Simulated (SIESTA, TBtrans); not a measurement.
## 1 layer of Rh in Au(111), on the host's in-plane sites: electron transport, first of a series

How does the conductance change along a series of junctions, the first being 1 layer of Rh in Au(111), on the host's in-plane sites? The current runs along the third cell vector; the first and last atoms are layers of the leads.

Calculated with SIESTA 5.4.2 and TBtrans 5.4.2; PBEsol, numerical atomic orbitals (DZP), PseudoDojo norm-conserving files converted to PSML; Green functions with half-infinite leads, in the first sound run; inputs show where later runs differ.

Report form: the programs' logs are mostly left out.

## 1. The starting structure

The cell holds 15 atoms: 14 Au and 1 Rh. Cell: a = 2.949 Å, b = 2.949 Å, c = 35.571 Å, α = 90.0°, β = 90.0°, γ = 60.0°. Regions: left electrode layer, 3 atoms (3 Au); scattering region, 9 atoms (8 Au and 1 Rh); right electrode layer, 3 atoms (3 Au). The structure's axis is c.

As a file:

```xyz
15
Lattice="2.9486 0.0000 0.0000 1.4743 2.5536 0.0000 0.0000 0.0000 35.5711" Properties=species:S:1:pos:R:3 pbc="T T T"
Au    0.0000    0.0000    1.2038
Au    1.4743    0.8512    3.6113
Au    2.9486    1.7024    6.0189
Au    0.0000    0.0000    8.4264
Au    1.4743    0.8512   10.8340
Au    2.9486    1.7024   13.2415
Rh    0.0000    0.0000   15.3780
Au    1.4743    0.8512   17.5144
Au    2.9486    1.7024   19.9220
Au    0.0000    0.0000   22.3295
Au    1.4743    0.8512   24.7371
Au    2.9486    1.7024   27.1446
Au    0.0000    0.0000   29.5522
Au    1.4743    0.8512   31.9597
Au    2.9486    1.7024   34.3673
```

## 2. The electrode

The half-infinite leads enter through self-energies, which come from the Hamiltonian of one bulk principal layer. This run also gives the lead's Fermi level, to which the junction is matched.

File ELEC.fdf:

```
SystemLabel ELEC
NumberOfAtoms 3
NumberOfSpecies 2
%block ChemicalSpeciesLabel
  1 79 Au
  2 45 Rh
%endblock ChemicalSpeciesLabel
LatticeConstant 1.0 Ang
%block LatticeVectors
  2.948635 0.000000 0.000000
  1.474318 2.553593 0.000000
  0.000000 0.000000 7.222652
%endblock LatticeVectors
AtomicCoordinatesFormat Ang
%block AtomicCoordinatesAndAtomicSpecies
  0.000000 0.000000 1.203775 1
  1.474318 0.851198 3.611326 1
  2.948635 1.702395 6.018877 1
%endblock AtomicCoordinatesAndAtomicSpecies
XC.Functional GGA
XC.Authors PBEsol
PAO.BasisSize DZP
PAO.EnergyShift 0.01 Ry
PAO.SplitNorm 0.15
Mesh.Cutoff 300 Ry
ElectronicTemperature 300 K
Spin non-polarized
MaxSCFIterations 200
SCF.MustConverge true
SCF.DM.Tolerance 0.0001
SCF.H.Tolerance 0.001 eV
SCF.Mixer.Method Pulay
SCF.Mixer.Weight 0.05
SCF.Mixer.History 10
WriteMullikenPop 1
%block kgrid.MonkhorstPack
  10 0 0 0.0
  0 10 0 0.0
  0 0 14 0.0
%endblock kgrid.MonkhorstPack
Diag.ParallelOverK true
TS.HS.Save true
TS.DE.Save true
```

Run with:

```
$ OMP_NUM_THREADS=1 mpirun -n 4 siesta ELEC.fdf > s0.lead.out
```

Elapsed: 8 s, on 4 MPI ranks of Arm Neoverse V1, shared host; peak memory 0.66 GiB.

Numbers from this step:

- free energy: -12030.8415 eV
- Fermi energy: -1.787 eV
- orbitals: 57
- largest coupling past the next principal layer: 0 eV

SIESTA lists orbital radii in bohr. The longest on the lead's atoms, 6.08 bohr, is 3.22 Å, so two such orbitals overlap up to 6.44 Å; the nearest atoms of layers two apart are 9.78 Å apart. The projectors of the pseudopotentials let the Hamiltonian reach a little farther than the overlap.

The open system couples each principal layer to its neighbours alone. The stored Hamiltonian has no element past the next layer.

## 3. Self-consistent junction, 0 V, 15 atoms, case layers 1

This step: PBEsol, numerical atomic orbitals (DZP), PseudoDojo norm-conserving files converted to PSML; periodic run of the junction (SIESTA 5.4.2).

The junction runs as a periodic cell, and its Hamiltonian is saved for the transmission.

File DEV.fdf:

```
SystemLabel DEV
NumberOfAtoms 15
NumberOfSpecies 2
%block ChemicalSpeciesLabel
  1 79 Au
  2 45 Rh
%endblock ChemicalSpeciesLabel
LatticeConstant 1.0 Ang
%block LatticeVectors
  2.948635 0.000000 0.000000
  1.474318 2.553593 0.000000
  0.000000 0.000000 35.571073
%endblock LatticeVectors
AtomicCoordinatesFormat Ang
%block AtomicCoordinatesAndAtomicSpecies
  0.000000 0.000000 1.203775 1
  1.474318 0.851198 3.611326 1
  2.948635 1.702395 6.018877 1
  0.000000 0.000000 8.426427 1
  1.474318 0.851198 10.833978 1
  2.948635 1.702395 13.241528 1
  0.000000 0.000000 15.377986 2
  1.474318 0.851198 17.514443 1
  2.948635 1.702395 19.921994 1
  0.000000 0.000000 22.329544 1
  1.474318 0.851198 24.737095 1
  2.948635 1.702395 27.144646 1
  0.000000 0.000000 29.552196 1
  1.474318 0.851198 31.959747 1
  2.948635 1.702395 34.367297 1
%endblock AtomicCoordinatesAndAtomicSpecies
XC.Functional GGA
XC.Authors PBEsol
PAO.BasisSize DZP
PAO.EnergyShift 0.01 Ry
PAO.SplitNorm 0.15
Mesh.Cutoff 300 Ry
ElectronicTemperature 300 K
Spin non-polarized
MaxSCFIterations 200
SCF.MustConverge true
SCF.DM.Tolerance 0.0001
SCF.H.Tolerance 0.001 eV
SCF.Mixer.Method Pulay
SCF.Mixer.Weight 0.05
SCF.Mixer.History 10
WriteMullikenPop 1
%block kgrid.MonkhorstPack
  10 0 0 0.0
  0 10 0 0.0
  0 0 2 0.0
%endblock kgrid.MonkhorstPack
%block TS.Elecs
  Left
  Right
%endblock TS.Elecs
%block TS.Elec.Left
  HS ELEC.TSHS
  DM-init bulk
  chemical-potential Left
  semi-inf-direction -A3
  electrode-position 1
  bulk true
  Eta 0.0001 eV
  Out-of-core true
  tbt.Out-of-core false
%endblock TS.Elec.Left
%block TS.Elec.Right
  HS ELEC.TSHS
  DM-init bulk
  chemical-potential Right
  semi-inf-direction +A3
  electrode-position end -1
  bulk true
  Eta 0.0001 eV
  Out-of-core true
  tbt.Out-of-core false
%endblock TS.Elec.Right
%block TS.ChemPots
  Left
  Right
%endblock TS.ChemPots
%block TS.ChemPot.Left
  mu V/2
  contour.eq
    begin
      C-Left
      T-Left
    end
%endblock TS.ChemPot.Left
%block TS.Contour.C-Left
  part circle
  from -130.0 eV + V/2 to -10 kT + V/2
  points 40
  method g-legendre
%endblock TS.Contour.C-Left
%block TS.Contour.T-Left
  part tail
  from prev to inf
  points 10
  method g-fermi
%endblock TS.Contour.T-Left
%block TS.ChemPot.Right
  mu -V/2
  contour.eq
    begin
      C-Right
      T-Right
    end
%endblock TS.ChemPot.Right
%block TS.Contour.C-Right
  part circle
  from -130.0 eV - V/2 to -10 kT - V/2
  points 40
  method g-legendre
%endblock TS.Contour.C-Right
%block TS.Contour.T-Right
  part tail
  from prev to inf
  points 10
  method g-fermi
%endblock TS.Contour.T-Right
TS.Elecs.Neglect.Principal true
TS.Contours.Eq.Pole 2.5 eV
%block TS.Contours.nEq
  neq
%endblock TS.Contours.nEq
%block TS.Contour.nEq.neq
  part line
  from -|V|/2 - 5 kT to |V|/2 + 5 kT
  delta 0.02 eV
  method mid-rule
%endblock TS.Contour.nEq.neq
Diag.ParallelOverK true
SaveElectrostaticPotential true
DM.UseSaveDM true
SolutionMethod diagon
TS.HS.Save true
```

Run with:

```
$ OMP_NUM_THREADS=1 mpirun -n 4 siesta DEV.fdf > s0.scf0.out
```

Wall time 1.8 min (4 MPI ranks); peak memory 0.88 GiB.

This step gave:

```yaml
free_energy: -59332.0198 eV
fermi_energy: -1.902 eV
orbitals: 285
lead_step: -0.01104 eV
```

This run is periodic; the leads' self-energies come in only at the next step. Counted from each run's Fermi level, the end layer's on-site energies lie 0.011 eV from those of the bulk electrode, a small step on average.

## 4. Transmission at zero bias, 15 atoms, case layers 1

This step: PBEsol, numerical atomic orbitals (DZP), PseudoDojo norm-conserving files converted to PSML; Hamiltonian of the periodic cell between leads' self-energies (TBtrans 5.4.2).

With the Hamiltonian fixed, the transmission follows on an energy grid along the real axis; no further self-consistency is needed.

File TBT.fdf:

```
TS.Voltage 0 eV
TBT.HS DEV.TSHS
%block TBT.k
  18 0 0 0.0
  0 18 0 0.0
  0 0 1 0.0
%endblock TBT.k
%block TBT.Contour.line
  from -1.02 eV to 1.02 eV
  delta 0.04 eV
  method mid-rule
%endblock TBT.Contour.line
TBT.T.Bulk true
TBT.DOS.Gf true
TBT.T.Eig 0
TBT.Elecs.Eta 0.0001 eV
%include DEV.fdf
```

Run with:

```
$ OMP_NUM_THREADS=1 mpirun -n 4 tbtrans TBT.fdf > s0.tbt0.out
```

Run time: 50 s. Hardware: 4 MPI ranks; peak memory 0.18 GiB.

Numbers from this step:

| Quantity | Value |
| --- | --- |
| transmission at the Fermi level | 0.6729 |
| open channels of the lead | 0.8053 |
| conductance | 0.6558 G₀ |
| conductance per area | 6.75e14 S/m² |

One spin. Transmission against energy, zero at the Fermi level:

energy (eV), transmission and a bar from the least value:
```
   -1.000      0.476 
   -0.920      0.503 ###
   -0.800      0.506 ####
   -0.760      0.525 ######
   -0.720      0.505 ####
   -0.600      0.481 #
   -0.520      0.479 
   -0.440      0.519 #####
   -0.360      0.525 ######
   -0.320      0.518 #####
   -0.240      0.536 ########
   -0.160      0.553 ##########
   -0.040      0.628 ###################
    0.000      0.673 #########################
    0.040      0.673 #########################
    0.160      0.716 ##############################
    0.240      0.709 #############################
    0.320      0.655 ######################
    0.440      0.692 ###########################
    0.480      0.696 ############################
    0.520      0.693 ###########################
    0.600      0.676 #########################
    0.720      0.647 #####################
    0.800      0.659 #######################
    0.920      0.679 #########################
    1.000      0.684 ##########################
```

At the mean Fermi level; k in fractions of b1, b2. Transmission by k, the first 40 of 164 rows:

| k1 | k2 | weight | t |
| --- | --- | --- | --- |
| -0.4444 | 6.24e-17 | 0.006173 | 0.9689 |
| -0.3889 | -1.18e-17 | 0.006173 | 0.6406 |
| -0.3333 | 4.86e-17 | 0.006173 | 0.9949 |
| -0.2778 | 3.11e-17 | 0.006173 | 0.9761 |
| -0.2222 | 3.12e-17 | 0.006173 | 0.925 |
| -0.1667 | 2.43e-17 | 0.006173 | 0.8202 |
| -0.1111 | 1.56e-17 | 0.006173 | 0.5602 |
| -0.05556 | 7.80e-18 | 0.006173 | 1.22e-9 |
| 0 | 0 | 0.003086 | 7.23e-10 |
| 0.5 | -2.33e-17 | 0.003086 | 0.9978 |
| -0.4444 | 0.05556 | 0.006173 | 0.9824 |
| -0.3889 | 0.05556 | 0.006173 | 0.7706 |
| -0.3333 | 0.05556 | 0.006173 | 0.9996 |
| -0.2778 | 0.05556 | 0.006173 | 0.981 |
| -0.2222 | 0.05556 | 0.006173 | 0.9448 |
| -0.1667 | 0.05556 | 0.006173 | 0.9063 |
| -0.1111 | 0.05556 | 0.006173 | 0.9544 |
| -0.05556 | 0.05556 | 0.006173 | 0.7304 |
| 0 | 0.05556 | 0.006173 | 1.22e-9 |
| 0.05556 | 0.05556 | 0.006173 | 1.22e-9 |
| 0.1111 | 0.05556 | 0.006173 | 0.73 |
| 0.1667 | 0.05556 | 0.006173 | 0.9546 |
| 0.2222 | 0.05556 | 0.006173 | 0.9064 |
| 0.2778 | 0.05556 | 0.006173 | 0.9447 |
| 0.3333 | 0.05556 | 0.006173 | 0.9807 |
| 0.3889 | 0.05556 | 0.006173 | 0.9996 |
| 0.4444 | 0.05556 | 0.006173 | 0.7702 |
| 0.5 | 0.05556 | 0.006173 | 0.9823 |
| -0.4444 | 0.1111 | 0.006173 | 7.15e-12 |
| -0.3889 | 0.1111 | 0.006173 | 0.05566 |
| -0.3333 | 0.1111 | 0.006173 | 0.9675 |
| -0.2778 | 0.1111 | 0.006173 | 0.999 |
| -0.2222 | 0.1111 | 0.006173 | 0.8706 |
| -0.1667 | 0.1111 | 0.006173 | 0.8134 |
| -0.1111 | 0.1111 | 0.006173 | 0.7387 |
| -0.05556 | 0.1111 | 0.006173 | 0.9544 |
| 0 | 0.1111 | 0.006173 | 0.5602 |
| 0.05556 | 0.1111 | 0.006173 | 0.73 |
| 0.1111 | 0.1111 | 0.006173 | 0.5602 |
| 0.1667 | 0.1111 | 0.006173 | 0.9547 |

Mulliken DOS an atom, one spin over height of the atomic layer and energy from the Fermi level.

Ten even steps from '_' (0.10 states/eV) to '@' (1.61 states/eV), each cell a mean:
```
______..__________
______..__________
______..__________
______::__________
______..__________
______..__________
______::__________
______++__________
______--__________
______::__________
______==__________
______@@__________
______##__________
______++______..__
______==__________
______++__________
______==__________
______==__________
______::__________
______--__________
______..__________
______::__________
```
Columns: height of the atomic layer (Å) from 8.43 to 27.1 (not evenly spaced); rows upwards: energy from the Fermi level (eV) from -1 to 1.

One spin. Open channels of the lead against energy, zero at the Fermi level:

| energy (eV) | open channels of the lead |
| --- | --- |
| -1.000 | 0.669 |
| -0.920 | 0.669 |
| -0.800 | 0.669 |
| -0.720 | 0.670 |
| -0.600 | 0.676 |
| -0.520 | 0.713 |
| -0.440 | 0.713 |
| -0.320 | 0.786 |
| -0.240 | 0.824 |
| -0.160 | 0.805 |
| -0.040 | 0.805 |
| 0.000 | 0.805 |
| 0.040 | 0.805 |
| 0.160 | 0.805 |
| 0.240 | 0.805 |
| 0.320 | 0.805 |
| 0.440 | 0.805 |
| 0.520 | 0.805 |
| 0.600 | 0.861 |
| 0.720 | 0.879 |
| 0.800 | 0.879 |
| 0.920 | 0.879 |
| 1.000 | 0.879 |

One spin; device region. Table of density of states, device by energy, zero at the Fermi level; read off at these points:

energy (eV), density of states, device (states/eV) and a bar from the least value:
```
   -1.000       2.15 #############
   -0.920       1.57 #####
   -0.880       1.45 ###
   -0.800       1.42 ##
   -0.760       2.05 ############
   -0.720       1.30 #
   -0.640       1.77 #######
   -0.600       1.73 #######
   -0.520       1.80 ########
   -0.440       2.29 ###############
   -0.360       1.72 #######
   -0.320       1.88 #########
   -0.280       2.78 ######################
   -0.240       2.53 ###################
   -0.160       2.50 ##################
   -0.120       2.30 ###############
   -0.080       3.32 ##############################
   -0.040       2.90 ########################
    0.000       2.09 ############
    0.040       2.02 ###########
    0.120       1.43 ###
    0.160       1.35 #
    0.240       1.46 ###
    0.280       1.97 ##########
    0.320       1.87 #########
    0.360       1.62 #####
    0.440       1.28 
    0.520       1.25 
    0.600       1.63 ######
    0.640       1.65 ######
    0.720       1.86 #########
    0.800       1.64 ######
    0.880       1.47 ###
    0.920       1.41 ##
    1.000       1.35 #
```

The conductance is 0.656 G0. By hand: With G0 = 2e²/h = 77.48 µS, G = 0.656 × 77.48 µS = 50.8 µS, a resistance of 19.7 kΩ a cell. Per area that is a resistance of 0.00148 Ω µm², or 0.275 fΩ m² once the contact resistance of the lead's 0.8053 channels (thermal mean) is taken off.

## 5. The junction at zero bias, 15 atoms, case layers 2

This step: PBEsol, numerical atomic orbitals (DZP), PseudoDojo norm-conserving files converted to PSML; periodic run of the junction (SIESTA 5.4.2).

System of this step: 2 layers of Rh in Au(111), on the host's in-plane sites. The cell holds 15 atoms: 13 Au and 2 Rh. Cell: a = 2.949 Å, b = 2.949 Å, c = 35.029 Å, α = 90.0°, β = 90.0°, γ = 60.0°. Regions: left electrode layer, 3 atoms (3 Au); scattering region, 9 atoms (7 Au and 2 Rh); right electrode layer, 3 atoms (3 Au). The structure's axis is c.

Changed here: layers 2.

DEV.fdf: that of step 3 with these lines changed.

```diff
@@ -11,3 +11,3 @@
   1.474318 2.553593 0.000000
-  0.000000 0.000000 35.571073
+  0.000000 0.000000 35.028886
 %endblock LatticeVectors
@@ -22,10 +22,10 @@
   0.000000 0.000000 15.377986 2
-  1.474318 0.851198 17.514443 1
-  2.948635 1.702395 19.921994 1
-  0.000000 0.000000 22.329544 1
-  1.474318 0.851198 24.737095 1
-  2.948635 1.702395 27.144646 1
-  0.000000 0.000000 29.552196 1
-  1.474318 0.851198 31.959747 1
-  2.948635 1.702395 34.367297 1
+  1.474318 0.851198 17.243350 2
+  2.948635 1.702395 19.379807 1
+  0.000000 0.000000 21.787358 1
+  1.474318 0.851198 24.194908 1
+  2.948635 1.702395 26.602459 1
+  0.000000 0.000000 29.010009 1
+  1.474318 0.851198 31.417560 1
+  2.948635 1.702395 33.825111 1
 %endblock AtomicCoordinatesAndAtomicSpecies
```

Run with:

```
$ OMP_NUM_THREADS=1 mpirun -n 4 siesta DEV.fdf > s1.scf0.out
```

It took 87 s on 4 MPI ranks; peak memory 0.89 GiB.

Counted from each run's Fermi level, the end layer's on-site energies lie 0.0020 eV from those of the bulk electrode, a small step on average. The largest force on an atom between the electrode layers is 1.0 eV/Å, so this geometry lies well off its minimum at this level.

## 6. Transmission at zero bias, 15 atoms, case layers 2

This step: PBEsol, numerical atomic orbitals (DZP), PseudoDojo norm-conserving files converted to PSML; Hamiltonian of the periodic cell between leads' self-energies (TBtrans 5.4.2).

TBT.fdf is that of step 4.

Run with:

```
$ OMP_NUM_THREADS=1 mpirun -n 4 tbtrans TBT.fdf > s1.tbt0.out
```

Elapsed: 51 s, on 4 MPI ranks; peak memory 0.19 GiB.

One spin. The transmission by energy, zero at the Fermi level:

```
energy (eV)  transmission
     -1.000         0.472
     -0.920         0.484
     -0.800         0.553
     -0.720         0.580
     -0.680         0.583
     -0.600         0.558
     -0.520         0.556
     -0.440         0.540
     -0.320         0.585
     -0.240         0.560
     -0.160         0.543
     -0.040         0.561
      0.000         0.546
      0.040         0.542
      0.160         0.442
      0.240         0.418
      0.320         0.418
      0.440         0.448
      0.520         0.503
      0.600         0.592
      0.720         0.633
      0.800         0.653
      0.920         0.677
      1.000         0.681
```

The conductance is 0.542 G0, 17 % under that of the case layers 1. Per area that is a resistance of 0.00179 Ω µm², or 0.585 fΩ m² once the contact resistance of the lead's 0.8053 channels (thermal mean) is taken off.

## 7. Self-consistent junction, 0 V, 15 atoms, case layers 3

This step: PBEsol, numerical atomic orbitals (DZP), PseudoDojo norm-conserving files converted to PSML; periodic run of the junction (SIESTA 5.4.2).

System of this step: 3 layers of Rh in Au(111), on the host's in-plane sites. The cell holds 15 atoms: 12 Au and 3 Rh. Cell: a = 2.949 Å, b = 2.949 Å, c = 34.487 Å, α = 90.0°, β = 90.0°, γ = 60.0°. Regions: left electrode layer, 3 atoms (3 Au); scattering region, 9 atoms (6 Au and 3 Rh); right electrode layer, 3 atoms (3 Au). The structure's axis is c.

Changed here: layers 3.

DEV.fdf: that of step 5 with these lines changed.

```diff
@@ -11,3 +11,3 @@
   1.474318 2.553593 0.000000
-  0.000000 0.000000 35.028886
+  0.000000 0.000000 34.486699
 %endblock LatticeVectors
@@ -23,9 +23,9 @@
   1.474318 0.851198 17.243350 2
-  2.948635 1.702395 19.379807 1
-  0.000000 0.000000 21.787358 1
-  1.474318 0.851198 24.194908 1
-  2.948635 1.702395 26.602459 1
-  0.000000 0.000000 29.010009 1
-  1.474318 0.851198 31.417560 1
-  2.948635 1.702395 33.825111 1
+  2.948635 1.702395 19.108714 2
+  0.000000 0.000000 21.245171 1
+  1.474318 0.851198 23.652722 1
+  2.948635 1.702395 26.060272 1
+  0.000000 0.000000 28.467823 1
+  1.474318 0.851198 30.875373 1
+  2.948635 1.702395 33.282924 1
 %endblock AtomicCoordinatesAndAtomicSpecies
```

Run with:

```
$ OMP_NUM_THREADS=1 mpirun -n 4 siesta DEV.fdf > s2.scf0.out
```

The job ended after 1.7 min (4 MPI ranks; peak memory 0.89 GiB).

Counted from each run's Fermi level, the end layer's on-site energies lie 0.023 eV from those of the bulk electrode, a small step on average. The largest force on an atom between the electrode layers is 1.5 eV/Å, so this geometry lies well off its minimum at this level.

## 8. T(E) at 0 V, 15 atoms, case layers 3

This step: PBEsol, numerical atomic orbitals (DZP), PseudoDojo norm-conserving files converted to PSML; Hamiltonian of the periodic cell between leads' self-energies (TBtrans 5.4.2).

TBT.fdf is that of step 6.

Run with:

```
$ OMP_NUM_THREADS=1 mpirun -n 4 tbtrans TBT.fdf > s2.tbt0.out
```

It took 51 s on 4 MPI ranks; peak memory 0.2 GiB.

One spin. The transmission by energy, zero at the Fermi level:

| energy (eV) | transmission |
| --- | --- |
| -1.000 | 0.474 |
| -0.960 | 0.491 |
| -0.920 | 0.518 |
| -0.880 | 0.493 |
| -0.840 | 0.478 |
| -0.800 | 0.460 |
| -0.720 | 0.465 |
| -0.680 | 0.466 |
| -0.640 | 0.470 |
| -0.560 | 0.456 |
| -0.520 | 0.477 |
| -0.440 | 0.465 |
| -0.400 | 0.492 |
| -0.360 | 0.483 |
| -0.280 | 0.516 |
| -0.240 | 0.578 |
| -0.200 | 0.624 |
| -0.120 | 0.674 |
| -0.080 | 0.695 |
| -0.040 | 0.702 |
| 0.000 | 0.678 |
| 0.040 | 0.663 |
| 0.080 | 0.673 |
| 0.120 | 0.673 |
| 0.200 | 0.654 |
| 0.240 | 0.619 |
| 0.280 | 0.629 |
| 0.360 | 0.672 |
| 0.400 | 0.653 |
| 0.440 | 0.633 |
| 0.520 | 0.600 |
| 0.560 | 0.590 |
| 0.640 | 0.609 |
| 0.680 | 0.605 |
| 0.720 | 0.603 |
| 0.800 | 0.583 |
| 0.840 | 0.571 |
| 0.880 | 0.569 |
| 0.960 | 0.572 |
| 1.000 | 0.569 |

The conductance is 0.680 G0, 3.7 % over that of the case layers 1. Per area that is a resistance of 0.00143 Ω µm², or 0.222 fΩ m² once the contact resistance of the lead's 0.8053 channels (thermal mean) is taken off.

(Part 1 of 2 ends here.)

[Logs are printed without paths, hosts, clocks, repeated set-up lines and the standing remarks that a program may print on its own settings, such as how far it seeks lower states.]

[Hosts, paths, dates, database ids (printed as entryN), source tags and the programs' standing remarks are cut or masked in the printed files.]
